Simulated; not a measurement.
# GeF2 monolayer (1T) under biaxial strain in the plane of the sheet, part 2 of 2

Aim: how do the optical modes of GeF2 monolayer (1T) shift and split under this strain?

DFT PBE, scalar-relativistic, plane waves, PAW; PAW set soft_1.

So far, highest optical mode at the zone centre (no LO-TO term) (cm⁻¹): step 5 (modes at rest) 284; step 7 (strain 5 %) 242.

## Step 8: A member of the series: biaxial strain of -3 % in the plane of the sheet

The cell takes a biaxial strain of -3 % in the plane of the sheet. The cell is held, and the atoms relax in it.

Contents of input.yaml:

```yaml
crystal:
  lattice:
    - [3.4853858622, 0.0, 0.0]
    - [-1.7426929311, 3.0184326986, 0.0]
    - [0.0, 0.0, 27.6]
  atoms:
    - { symbol: Ge, position: [0.0, 0.0, 0.3623188406] }
    - { symbol: F, position: [0.3333333333, 0.6666666667, 0.3995486412] }
    - { symbol: F, position: [0.6666666667, 0.3333333333, 0.32508904] }
  periodic: [true, true, false]
kpoints:
  mp_grid: { grid: [9, 9, 1] }
hamiltonian:
  xc: pbe
  pseudopotentials: { kind: paw, paw: { folder: soft_1 } }
scf:
  occupations: { method: fixed }
output:
  forces: true
  stress: true
  eigenvalues: true
relax:
  adjacent_minimum: "off"
  f_tol: 0.001
  max_steps: 60
```

Run with:

```bash
$ dft run input.yaml --threads 4 --pin off --max-ram 16384MiB --backend cpu --events-out ev --progress --plain --runs-dir out
```

It took 4.6 s on 4 threads of Arm Neoverse V1, shared host; peak memory 0.53 GiB.

Step by step:

```
step  energy less that of the first step (eV)  largest force component (eV/Å)
   1                                   0.0000                          0.1363
   2                                  -0.0035                          0.0208
   3                                  -0.0035                          0.0001
   4                                  -0.0035                          0.0001
```

The run keeps the 12 symmetry operations that it works with, so distortions that break them were not tested.

The atoms that moved most (Å):

```
atom     dx     dy      dz  length
  F3  0.000  0.000  -0.026   0.026
  F2  0.000  0.000   0.026   0.026
```

Final coordinates:

```xyz
3
Lattice="3.4854 0.0000 0.0000 -1.7427 3.0184 0.0000 0.0000 0.0000 27.6000" Properties=species:S:1:pos:R:3
Ge    0.0000    0.0000   10.0000
F     0.0000    2.0123   11.0536
F     1.7427    1.0061    8.9464
```

Numbers from this step:

* gap on the k-mesh: 2.654 eV
* area per atom: 3.507 Å²

The largest force component left is 0.067 meV/Å.

## Step 9: Zone-centre modes of the member: biaxial strain of -3 % in the plane of the sheet

The zone-centre modes follow for biaxial strain of -3 % in the plane of the sheet.

input.yaml, the sections that differ from step 8:

```yaml
crystal:
  lattice:
    - [3.4853858622, 0.0, 0.0]
    - [-1.7426929311, 3.0184326986, 0.0]
    - [0.0, 0.0, 27.6]
  atoms:
    - { symbol: Ge, position: [0.0, 0.0, 0.3623188406] }
    - { symbol: F, position: [0.3333333333, 0.6666666667, 0.4004914488] }
    - { symbol: F, position: [0.6666666667, 0.3333333333, 0.3241462324] }
  periodic: [true, true, false]
output:
  eigenvalues: true
phonons:
  method: dfpt
# kpoints, hamiltonian, scf: as in step 8
# relax: removed
```

Wall time 22 s (4 threads); peak memory 0.88 GiB; 81 s of CPU time.

Numbers from this step:

| Quantity | Value |
| --- | --- |
| sum-rule residual before enforcement | 6.98e-5 eV/Å² |
| highest optical mode at the zone centre (no LO-TO term) | 315.2 cm⁻¹ |
| lowest optical zone-centre mode | -142.8 cm⁻¹ |

Without the LO-TO term. Patterns of degenerate modes are one choice out of their space. The modes at Γ (shares of kinetic energy by element, %) (negative means imaginary):

```
mode  frequency (cm⁻¹)  symmetry  Ge %  F %
   1            -142.8        Eu    34   66
   2            -142.8        Eu    34   66
   3               0.0  acoustic    66   34
   4               0.0  acoustic    66   34
   5               0.0  acoustic    66   34
   6             209.5        Eg     0  100
   7             209.5        Eg     0  100
   8             273.9       A1g     0  100
   9             315.2       A2u    34   66
```

Displacements in mode 2 (-142.8 cm⁻¹), the largest set to 1:
```
Ge1  0.03  0.52  0.00
F2  -0.06 -1.00  0.00
F3  -0.06 -1.00  0.00
```

Displacements in mode 9 (315.2 cm⁻¹), the largest set to 1:
```
Ge1  0.00  0.00  0.52
F2   0.00  0.00 -1.00
F3   0.00  0.00 -1.00
```

The lowest optical mode is imaginary, 142.8i cm⁻¹, so the energy falls along it, and the highest lies at 315.2 cm⁻¹.

Between step 5 and this run (strain -3 %) the value for the highest optical mode at the zone centre (no LO-TO term) moves from 284 cm⁻¹ to 315 cm⁻¹ (+11 %).

## Step 10: All members side by side

The members are set side by side, also those not shown above.

Energies are extrapolated to zero smearing, and E0 is that at rest; imaginary frequencies occur in the series; the cell is clamped and the atoms are relaxed. State of the crystal along the series:

```
strain (%)  E - E0 (meV/atom)  gap on mesh (eV)
        -3              10.59             2.654
        -2               4.72             2.659
        -1              1.165             2.673
         0                  0             2.695
         1              1.146             2.725
         2              4.668              2.76
         3              10.46               2.8
         4              18.57             2.843
         5               28.9             2.889
```

Optical modes are counted from below at rest and tracked from member to member by their patterns, and modes that stay within 0.3 cm⁻¹ of each other stand once; labels, where given, are those at rest; imaginary frequencies occur in the series; the cell is clamped and the atoms are relaxed. Optical modes along the series:

```
strain (%)  optical mode 1 Eu (cm⁻¹)  optical mode 2 Eg (cm⁻¹)  optical mode 3 A1g (cm⁻¹)  optical mode 4 A2u (cm⁻¹)
        -3                    -142.8                     209.5                      273.9                      315.2
        -2                    -150.5                       211                      267.6                      304.3
        -1                    -158.1                     212.2                      261.5                      293.9
         0                    -165.4                       213                      255.7                      283.9
         1                    -172.6                     213.5                      250.2                      274.4
         2                    -179.6                     213.7                      244.8                      265.5
         3                    -186.3                     213.6                      239.6                      257.2
         4                    -192.8                     213.2                      234.6                      249.5
         5                      -199                     212.6                      229.8                      242.5
```

Value and slope at zero strain of a cubic (a lower polynomial where under five rows exist) through the rows within 2 % of rest. Slopes at rest:

```
              mode  frequency (cm⁻¹)  shift per percent of strain (cm⁻¹)
 optical mode 2 Eg               213                                0.66
optical mode 3 A1g             255.7                               -5.68
optical mode 4 A2u             283.9                               -9.74
```

## Step 11: Outcome

```json
{
  "members": "9",
  "highest optical mode at the zone centre (no LO-TO term), at rest": "283.9 cm⁻¹",
  "optical mode 2 Eg, shift per percent": "0.66 cm⁻¹",
  "optical mode 3 A1g, shift per percent": "-5.68 cm⁻¹",
  "optical mode 4 A2u, shift per percent": "-9.74 cm⁻¹"
}
```

What this shows: Within 2 % of rest optical mode 2 Eg bends away from a straight line, so a single slope holds only near rest. The fastest shift in the table of slopes is -9.7 cm⁻¹ for each percent (optical mode 4 A2u). A mode is imaginary at strain (%) -3, -2, -1, 0, 1, 2, 3, 4 and 5, where this structure is not a minimum. These are harmonic frequencies at zero temperature: anharmonic shifts, linewidths and thermal expansion are left out. The starting cell was built on a prototype and not taken from a measurement. Only the zone centre was solved, so an instability at another wavevector cannot show here. In a sheet the LO-TO splitting vanishes at the zone centre, so no such term is missing here.

[Logs are printed without paths, hosts, clocks, repeated set-up lines and the standing remarks that a program may print on its own settings, such as how far it seeks lower states.]

[Hosts, paths, dates, database ids (printed as entryN), source tags and the programs' standing remarks are cut or masked in the printed files.]
